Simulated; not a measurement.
# As (Pm-3m, 1 atom in the cell): a soft mode frozen in

Which phase does As (Pm-3m, 1 atom in the cell) fall into along its unstable mode, and how much energy does it gain?

Calculated with an electronic-structure code; DFT PBEsol, scalar-relativistic, plane waves, PAW.

This is not the structure that As takes at ambient pressure and room temperature (space group No. 166); it is a model or a phase of other conditions.

## Step 1: Starting point

Symmetry: Pm-3m, No. 221, cubic system. Conventional cell: a = 2.689 Å, b = 2.689 Å, c = 2.689 Å, α = 90.00°, β = 90.00°, γ = 90.00°. As has 6 As at 2.69 Å nearest.

## Step 2: Phonons on a q mesh

The cell comes from relaxations at this level that are not shown. Stability and thermal properties need the whole zone. Linear response on a 4×4×4 q mesh gives force constants as far as a supercell of that size would.

Input file input.yaml:

```yaml
crystal:
  lattice:
    - [2.6885784294, 0.0, 0.0]
    - [0.0, 2.6885784294, 0.0]
    - [0.0, 0.0, 2.6885784294]
  atoms:
    - { symbol: As, position: [0.5, 0.5, 0.5] }
kpoints:
  mp_grid: { grid: [16, 16, 16] }
hamiltonian:
  xc: pbesol
scf:
  occupations: { method: methfessel_paxton, width: 0.15 }
output:
  eigenvalues: true
phonons:
  method: dfpt
  qmesh: [4, 4, 4]
  temperatures: { t_max: 1000, t_step: 50 }
  qpath:
    path:
      - [[0.0, 0.0, 0.0], [0.0, 0.5, 0.0], [0.5, 0.5, 0.0], [0.0, 0.0, 0.0], [0.5, 0.5, 0.5], [0.0, 0.5, 0.0]]
      - [[0.5, 0.5, 0.5], [0.5, 0.5, 0.0]]
    npoints: 10
```

Launch:

```bash
dft run input.yaml --threads 4 --pin off --max-ram 7168MiB --backend cpu --events-out ev --progress --plain --runs-dir out
```

Numbers of over 12 decimals in the logs are rounded to 6 here.

Log:

```text
Engine: dft, aarch64-unknown-linux-gnu
Pseudopotentials: kind: paw
Pseudopotential: As, paw, valence charge 15, recommended cutoff 420 eV (normal), As.paw
Functional definition: PBEsol
  exchange = pbesol_x
  correlation = pbesol_c
Crystal: 1 atoms, lattice volume = 19.434 Å³
Basis set: ecut = 420 eV, 389 PW (Γ), exchange–correlation on 36×36×36 points (8 copies of the dense FFT grid, shifted against one another)
Bands: 12, of which v1, the nominal top of the filled ones, is band 8 counted from 1 (7 counted from 0)
Symmetry: 48 space group operations
k-points: 165 of 4096
Non-local potential: As, projectors of the file, l = 0: 2, l = 1: 2, l = 2: 3, l = 3: 1
PAW form: soft (Blöchl's): semilocal exchange-correlation on the pseudo side does not see the compensation charge
PAW frozen core: As, regenerated for the run's functional, and the local potential with it (the file was generated under x = pbe(κ = 0.804, μ = 0.219515), c = pbe(β = 0.066725))
PAW one-centre angular grid: As, 590 points (default); XC on 64 Gauss nodes
Initial density: superposition of atomic densities (neutral atoms: chi_scale 0, normalization atom), corrected by the library's trained network
Initial wavefunctions: pseudopotential atomic-orbital guess
Functional: x = pbesol(κ = 0.804, μ = 0.123457), c = pbesol(β = 0.046)
SCF iter   1: F=—  HF=-4812.946414 eV  |F-HF|=—  |Δ(HF+E_count)|=         —  Δρ=9.83e-4  dr2=6.79e-5  ethr=1.77e-3  ⟨swp⟩=5.1  Hψ=11785  notcnv=0
preconditioner: auto → none  [insulator: Δε(μ)=0.160 eV  Ē_g=15.172 eV  σ=0.150 eV  W_gap=0.61  n_scr=6 (ndim 8)  ℏωp=18.8 eV  f_vac=0.001  D(μ)=0.17/eV (n_scr^D=0)  ε∞_Penn≈2.5]
SCF iter   2: F=—  HF=-4812.946098 eV  |F-HF|=—  |Δ(HF+E_count)|=   3.16e-4  S|Δr|=    0.00e0  Δρ=4.51e-4  dr2=1.67e-5  ethr=4.53e-7  ⟨swp⟩=2.0  Hψ=4541  notcnv=0
SCF iter   3: F=—  HF=-4812.946117 eV  |F-HF|=—  |Δ(HF+E_count)|=   1.89e-5  S|Δr|=    0.00e0  Δρ=1.77e-4  dr2=2.76e-6  ethr=1.11e-7  ⟨swp⟩=2.1  Hψ=3083  notcnv=0
SCF iter   4: F=—  HF=-4812.946121 eV  |F-HF|=—  |Δ(HF+E_count)|=   3.44e-6  S|Δr|=    0.00e0  Δρ=2.45e-5  dr2=1.51e-7  ethr=1.84e-8  ⟨swp⟩=2.2  Hψ=2998  notcnv=0
SCF iter   5: F=—  HF=-4812.946120 eV  |F-HF|=—  |Δ(HF+E_count)|=   1.25e-7  S|Δr|=    0.00e0  Δρ=8.23e-6  dr2=1.60e-8  ethr=1.01e-9  ⟨swp⟩=2.0  Hψ=3131  notcnv=0
SCF iter   6: F=—  HF=-4812.946120 eV  |F-HF|=—  |Δ(HF+E_count)|=   1.66e-8  S|Δr|=    0.00e0  Δρ=4.24e-7  dr2=2.47e-11  ethr=1.07e-10  ⟨swp⟩=2.0  Hψ=3153  notcnv=0
SCF iter   7: F=-4812.946120 eV  HF=-4812.946120 eV  |F-HF|=0.00e0  |Δ(HF+E_count)|=  1.55e-11  S|Δr|=    0.00e0  Δρ=3.67e-8  dr2=3.01e-13  ethr=1.00e-12  ⟨swp⟩=5.8  Hψ=7609  notcnv=0
SCF 1 converged in 7 iterations: F = -4812.946120 eV  dr2 = 3.01e-13
  greatest PAW one-centre occupation: 0.999 electrons in one spin orbital (limit 2), on the As atom at site 0 (counted from 0), in its partial waves of l = 2
NSCF: frozen V_eff on 165 k-points
NSCF: frozen V_eff on 405 k-points
DFPT response loops at q = (0, 0, 0) (fractional): preconditioner auto → Kerker (q_TF=auto, 2.613 Å⁻¹) (partly filled bands, converged f_vac=0.000); β = 1.00, the filter's whole step (`scf.mixing.beta` (0.50) is not read by the response loops under this deck's `scf.mixing.preconditioner`; to damp them name `kerker` or `kerker_dos`, under which they read `scf.mixing.beta`, and type it under 1.00, their step now; both keys bind the ground state too); Broyden in place of MSR1
NSCF: frozen V_eff on 2592 k-points
DFPT response loops at q = (0, 0, 0.25) (fractional): mixed as the last ones told, above
NSCF: frozen V_eff on 1458 k-points
DFPT response loops at q = (0, 0, -0.5) (fractional): mixed as the last ones told, above
NSCF: frozen V_eff on 4608 k-points
DFPT response loops at q = (0, 0.25, 0.25) (fractional): mixed as the last ones told, above
NSCF: frozen V_eff on 2592 k-points
DFPT response loops at q = (0, 0.25, -0.5) (fractional): mixed as the last ones told, above
NSCF: frozen V_eff on 1458 k-points
DFPT response loops at q = (0, -0.5, -0.5) (fractional): mixed as the last ones told, above
NSCF: frozen V_eff on 4352 k-points
DFPT response loops at q = (0.25, 0.25, 0.25) (fractional): mixed as the last ones told, above
NSCF: frozen V_eff on 4608 k-points
DFPT response loops at q = (0.25, 0.25, -0.5) (fractional): mixed as the last ones told, above
NSCF: frozen V_eff on 2592 k-points
DFPT response loops at q = (0.25, -0.5, -0.5) (fractional): mixed as the last ones told, above
NSCF: frozen V_eff on 810 k-points
DFPT response loops at q = (-0.5, -0.5, -0.5) (fractional): mixed as the last ones told, above
SCF converged after 7 iterations
Stability not checked: this state was not tested for a lower state beside it, because cold or Methfessel-Paxton smearing, or corrected tetrahedra, fill the levels in a way that the test cannot read (fill_not_monotonic; see scf.lower_state_search)
Free energy (F): -4812.946120 eV
Harris-Foulkes:  -4812.946120 eV  (|F-HF|=0.00e0)
Internal energy: -4812.947028 eV  (E = F + TS)
E sigma→0 (E₀):  -4812.946347 eV
Entropy (-TS):   0.000908 eV (0.908 meV/atom)
Fermi energy:    11.856250 eV
--- Per-component energies (eV) ---
  E_band       = -213.064885
  E_kinetic    = 102.990019
  E_local      = -1535.095338  (includes V_loc(G=0)·N_el)
  E_nonlocal   = -668.254467
  E_hartree    = 867.633275
  E_xc         = -78.986853
  E_vxc        = -79.606447  (∫ρ·V_xc dr)
  E_paw        = -1792.631688  (= ΣΔE_a)
  E_vpaw       = 231.634820  (= ΣTr[D̂ρ^β])
  E_aug_tail   = 0.000007  (compensation charges beyond the density's cutoff)
  E_ewald      = -1709.568412
  E_core_change = 0.966429  (= ΣΔE_core)
  E_smearing   = 0.000908  (= −TS)
  E_closure    = -0.000000  (closes the sum)
  Σ components = -4812.946120   (vs F -4812.946120, Δ=0.00e0)
--- Band table (eV; the first three rows and the last of 165) ---
  k-point 0: bands = [... 4 lower, -24.0740, -3.2947, 16.0585, 16.0585, 16.0585, 20.4689, 20.4689, 22.3987]
  k-point 1: bands = [... 4 lower, -24.0739, -3.2212, 15.0579, 16.1237, 16.1237, 20.5360, 21.2061, 22.8651]
  k-point 2: bands = [... 4 lower, -24.0737, -3.0024, 13.1878, 16.3157, 16.3157, 20.7357, 21.8974, 24.6385]
  k-point 164: bands = [... 4 lower, -24.0297, 7.0265, 10.0060, 10.0060, 10.0060, 17.7550, 17.7550, 17.7550]
--- Phonons (Γ-DFPT): 1 representative perturbation + reference (Σ response iterations 3) ---
  ASR residual: 6.688e-6 → 0.000e0 eV/Å²; symmetrization residual: 4.487e-11 eV/Å²
  ASR residual per site (eV/Å²): 6.69e-6
  Γ frequencies (cm⁻¹): 0.00 0.00 0.00
--- Phonons (arbitrary-q DFPT): 10 irreducible q on the 4×4×4 mesh ---
  q = [0.0000, 0.0000, 0.0000] (star 1, of the zone-centre solve; hermiticity 0.00e0, symmetrization 6.71e-6): 0.00 0.00 0.00
  q = [0.0000, 0.0000, 0.2500] (star 6, 2 solved perturbations in 2016 linear systems a pass and spin channel, the states on 1296 of 4096 k-point pairs; hermiticity 2.35e-13, symmetrization 1.44e-12): 57.23 57.23 139.06
  q = [0.0000, 0.0000, -0.5000] (star 3, 2 solved perturbations in 1134 linear systems a pass and spin channel, the states on 729 of 4096 k-point pairs; hermiticity 8.71e-14, symmetrization 3.69e-12): 65.29 65.29 152.87
  q = [0.0000, 0.2500, 0.2500] (star 12, 2 solved perturbations in 3528 linear systems a pass and spin channel, the states on 2304 of 4096 k-point pairs; hermiticity 6.52e-14, symmetrization 2.42e-13): 80.29 132.04 164.13
  q = [0.0000, 0.2500, -0.5000] (star 12, 3 solved perturbations on 1296 of 4096 k-point pairs; hermiticity 1.94e-13, symmetrization 1.36e-13): 81.17 87.36 155.18
  q = [0.0000, -0.5000, -0.5000] (star 3, 2 solved perturbations in 1134 linear systems a pass and spin channel, the states on 729 of 4096 k-point pairs; hermiticity 3.02e-13, symmetrization 3.89e-13): 93.35 97.72 97.72
  q = [0.2500, 0.2500, 0.2500] (star 8, 1 solved perturbation on 2176 of 4096 k-point pairs; hermiticity 2.03e-13, symmetrization 4.05e-12): 152.88 152.88 192.17
  q = [0.2500, 0.2500, -0.5000] (star 12, 2 solved perturbations in 3528 linear systems a pass and spin channel, the states on 2304 of 4096 k-point pairs; hermiticity 2.01e-14, symmetrization 3.44e-13): -48.74 156.41 178.60
  q = [0.2500, -0.5000, -0.5000] (star 6, 2 solved perturbations in 2016 linear systems a pass and spin channel, the states on 1296 of 4096 k-point pairs; hermiticity 1.66e-13, symmetrization 3.05e-13): -51.10 -51.10 164.48
  q = [-0.5000, -0.5000, -0.5000] (star 1, 1 solved perturbation on 405 of 4096 k-point pairs; hermiticity 1.36e-13, symmetrization 9.75e-13): -195.58 -195.58 -195.58
  sum rule: each row above includes the acoustic sum rule's correction from the zone centre's row sums; it moved no ω² by more than (0.16 cm⁻¹)²
  mesh force constants: q→R imaginary residual 0.00e0; ASR residual 6.688e-6 → 0.000e0 eV/Å²; symmetrization residual 5.329e-15 eV/Å²
  interpolated dispersion: 62 rows × 3 modes
  density of states and harmonic sums: on the 24×24×24 q-mesh, interpolated from the force constants of a 4×4×4 supercell (no non-analytic term)
  largest difference from the sums on the solved wave vectors: F 5.52e-2 eV, S 8.04e-5 and C_V 2.53e-5 eV/K
  zero-point energy: 0.021097 eV/cell   skipped modes (ω ≤ 0): 113, of them read as no rigid motion or as one in doubt: 110 (1.769e-1 modes/cell left out, lowest -195.58 cm⁻¹)   left out of the sums: 5.90e-2 of the cell's modes: C_V's classical limit lies that fraction below 3 k_B per atom; for a crystal, a wire or a layer, F and S can be off by more, and a phonons.interpolated_qmesh denser along its periods is the remedy for the sampling
```

Run time: 94 s. Hardware: 4 threads of Arm Neoverse V1, shared host; peak memory 1.4 GiB; 5.9 min of CPU time.

This step gave:

- volume per atom: 19.43 Å³
- gap on the k-mesh: 0 eV
- sum-rule residual before enforcement: 6.69e-6 eV/Å²
- lowest frequency on the path: -195.6 cm⁻¹
- highest frequency on the path or at a solved wavevector: 192.2 cm⁻¹
- lowest mode on the q mesh (acoustic modes at Γ apart): -195.6 cm⁻¹

Frequencies (cm⁻¹) solved at each irreducible wavevector; negative means imaginary. Frequencies by wavevector, by row:

```csv
q in reciprocal lattice units,star,mode 1,mode 2,mode 3
0 0 0,1,0,0,0
0 0 0.25,6,57.2,57.2,139.1
0 0 -0.5,3,65.3,65.3,152.9
0 0.25 0.25,12,80.3,132,164.1
0 0.25 -0.5,12,81.2,87.4,155.2
0 -0.5 -0.5,3,93.3,97.7,97.7
0.25 0.25 0.25,8,152.9,152.9,192.2
0.25 0.25 -0.5,12,-48.7,156.4,178.6
0.25 -0.5 -0.5,6,-51.1,-51.1,164.5
-0.5 -0.5 -0.5,1,-195.6,-195.6,-195.6
```

Interpolated from a 4×4×4 q mesh. The phonon branches at the labelled points (cm⁻¹):

| point | branch 1 | branch 2 | branch 3 |
| --- | --- | --- | --- |
| Γ | 0 | 0 | 0 |
| halfway | 57 | 57 | 139 |
| X | 65 | 65 | 153 |
| halfway | 81 | 87 | 155 |
| M | 93 | 98 | 98 |
| halfway | 80 | 132 | 164 |
| Γ | 0 | 0 | 0 |
| halfway | 153 | 153 | 192 |
| R | -196 | -196 | -196 |
| halfway | -49 | 156 | 179 |
| X | 65 | 65 | 153 |
| jump to R | -196 | -196 | -196 |
| halfway | -51 | -51 | 164 |
| M | 93 | 98 | 98 |

The phonon branches as a text plot (rows in cm⁻¹):

```
    184 |                              ****         *
    168 |                  ***                     * *       **
    152 |    ***** **     *   *      ** *           *** **
    136 |   *     *  *     ***         * ***       *  *        *
    119 |         *   *  **   **     **                *    *
    103 |  *       *   ***     *    *      *      *    *        *
     87 |          ***********  *                     * *     **
     71 | *   ***** **        * *   *             *     **
     55 |   **                 *   *
     39 |* *                    ** *                 *
     23 |**                      *
      6 |                         *
    -10 |
    -26 |
    -42 |                                           *      *
    -58 |                                                    *
    -74 |                                   *      *
    -91 |                                   *
   -107 |                                        **         *
   -123 |                                        *
   -139 |                                                  *
   -155 |                                        *
   -171 |                                    *  *
   -188 |                                     ***         *
         Γ      X      M          Γ            R        X|R     M
```

Symmetry leaves 10 wavevectors to solve. The lowest mode among them, the acoustic zeros apart, lies at q = (-0.5, -0.5, -0.5) and is imaginary, 195.6i cm⁻¹, so the energy falls along it.

## Step 3: The mode frozen in, largest atomic shift 0 Å

The mode followed lies at q = (-0.5, -0.5, -0.5) with frequency 195.6i cm⁻¹ and is 3-fold degenerate, the softest among the wavevectors solved. At small amplitude the distorted cell has space group no. 166 by a symmetry search on the positions. The undistorted cell that holds it gives the zero of energy on the same k mesh.

System of this step: As. It takes space group Pm-3m (No. 221, cubic). The conventional cell has a = 2.689 Å, b = 2.689 Å, c = 2.689 Å, α = 90.00°, β = 90.00°, γ = 90.00°. Nearest to As lie 6 As at 2.69 Å.

Input file input.yaml:

```yaml
crystal:
  lattice:
    - [2.6885784294, 2.6885784294, 0.0]
    - [2.6885784294, 0.0, 2.6885784294]
    - [2.6885784294, 0.0, -2.6885784294]
  atoms:
    - { symbol: As, position: [0.5, 0.25, 0.75] }
    - { symbol: As, position: [0.5, 0.75, 0.25] }
kpoints:
  mp_grid: { grid: [14, 14, 14] }
hamiltonian:
  xc: pbesol
scf:
  occupations: { method: methfessel_paxton, width: 0.15 }
output:
  forces: true
  stress: true
  eigenvalues: true
```

Log:

```text
[...]
Crystal: 2 atoms, lattice volume = 38.869 Å³
Basis set: ecut = 420 eV, 749 PW (Γ), exchange–correlation on 54×54×54 points (8 copies of the dense FFT grid, shifted against one another)
Bands: 19, of which v1, the nominal top of the filled ones, is band 15 counted from 1 (14 counted from 0)
Symmetry: 96 space group operations
[...]
k-points: 104 of 2744
[...]
--- Band table (eV; the first three rows and the last of 104) ---
  k-point 0: bands = [... 11 lower, 7.0263, 10.0059, 10.0059, 10.0059, 16.0584, 16.0584, 16.0584, 17.7549]
  k-point 1: bands = [... 11 lower, 6.6160, 10.0110, 10.0110, 10.2554, 15.6829, 15.6829, 15.8249, 17.7072]
  k-point 2: bands = [... 11 lower, 5.6809, 10.0340, 10.0340, 10.7192, 14.8668, 14.8668, 15.2535, 17.7674]
  k-point 103: bands = [... 11 lower, 1.4290, 5.5513, 6.1133, 11.2033, 13.2114, 17.4195, 19.1201, 19.3960]
[key lines of the parts left out:]
SCF converged after 5 iterations
Free energy (F): -9625.886623 eV
Fermi energy:    11.861311 eV
P = ⅓ Tr σ = 0.0551 GPa (0.551 kbar)
```

The job ended after 1 s (4 threads; peak memory 0.35 GiB).

This step gave:

- pressure: 0.05508 GPa
- energy from the undistorted cell: 0 meV/atom

The run ends at a pressure of 0.06 GPa.

## Step 4: The mode frozen in, largest atomic shift 0.14 Å

The atoms are moved along the unstable eigenvector, the largest shift by 0.14 Å, with the cell fixed.

input.yaml, the sections that differ from step 3:

```yaml
crystal:
  lattice:
    - [2.6885784294, 2.6885784294, 0.0]
    - [2.6885784294, 0.0, 2.6885784294]
    - [2.6885784294, 0.0, -2.6885784294]
  atoms:
    - { symbol: As, position: [0.4699361429, 0.2650319285, 0.7349680715] }
    - { symbol: As, position: [0.5300638571, 0.7349680715, 0.2650319285] }
output:
  forces: true
  stress: true
  eigenvalues: true
  write_density: true
  write_potential: true
  elf: true
  volumetric_format: npy
# kpoints, hamiltonian, scf: as in step 3
```

Log:

```text
[...]
Crystal: 2 atoms, lattice volume = 38.869 Å³
Basis set: ecut = 420 eV, 749 PW (Γ), exchange–correlation on 54×54×54 points (8 copies of the dense FFT grid, shifted against one another)
Bands: 19, of which v1, the nominal top of the filled ones, is band 15 counted from 1 (14 counted from 0)
Symmetry: 12 space group operations
[...]
k-points: 288 of 2744
[...]
--- Band table (eV; the first three rows and the last of 288) ---
  k-point 0: bands = [... 11 lower, 7.1539, 9.8400, 9.8400, 10.2937, 15.0442, 15.7831, 15.7831, 18.1066]
  k-point 1: bands = [... 11 lower, 6.7099, 9.8304, 10.0572, 10.3397, 14.9453, 15.5784, 15.6235, 17.9233]
  k-point 2: bands = [... 11 lower, 5.7290, 9.8096, 10.1875, 10.6695, 14.6011, 15.0094, 15.1900, 17.7240]
  k-point 287: bands = [... 11 lower, 1.3027, 10.3337, 10.3337, 11.3351, 11.8625, 11.8625, 13.1834, 21.6718]
[key lines of the parts left out:]
SCF converged after 6 iterations
Free energy (F): -9625.988474 eV
Fermi energy:    12.036328 eV
P = ⅓ Tr σ = 3.3163 GPa (33.163 kbar)
```

Elapsed: 3.6 s, on 4 threads; peak memory 0.46 GiB.

This step gave:

| Item | Value |
| --- | --- |
| pressure | 3.316 GPa |
| energy from the undistorted cell | -51.09 meV/atom |

The energy, extrapolated to zero smearing, is -51.09 meV/atom against the undistorted cell.

The run ends at a pressure of 3.32 GPa, with forces up to 0.047 eV/Å.

## Step 5: Energy along the mode, all amplitudes (two of the runs are shown above)

An imaginary frequency means negative curvature, so the energy should fall and then rise again as anharmonic terms take over.

This step gave:

```yaml
depth_at_the_lowest_point_sampled: 51.09 meV/atom
largest_atomic_shift_at_that_point: 0.14 Å
```

Table of energy from the parent by largest atomic shift:

```csv
largest atomic shift (Å),energy from the parent (meV/atom)
0.000,0
0.040,-9.58
0.080,-30.7
0.140,-51.1
0.220,-11.2
0.320,174
```

Displacement at unit largest shift by atom:

```csv
atom,x (Å),y (Å),z (Å),size
As1,-0.577,-0.577,0.577,0.999
As2,0.577,0.577,-0.577,0.999
```

The lowest of the steps tried is at 0.14 Å, 51.1 meV/atom below the parent; the bottom of the well need not coincide with a step.

(Part 1 of 3 ends here.)

[Logs are printed without paths, hosts, clocks, repeated set-up lines and the standing remarks that a program may print on its own settings, such as how far it seeks lower states.]

[Hosts, paths, dates, database ids (printed as entryN), source tags and the programs' standing remarks are cut or masked in the printed files.]
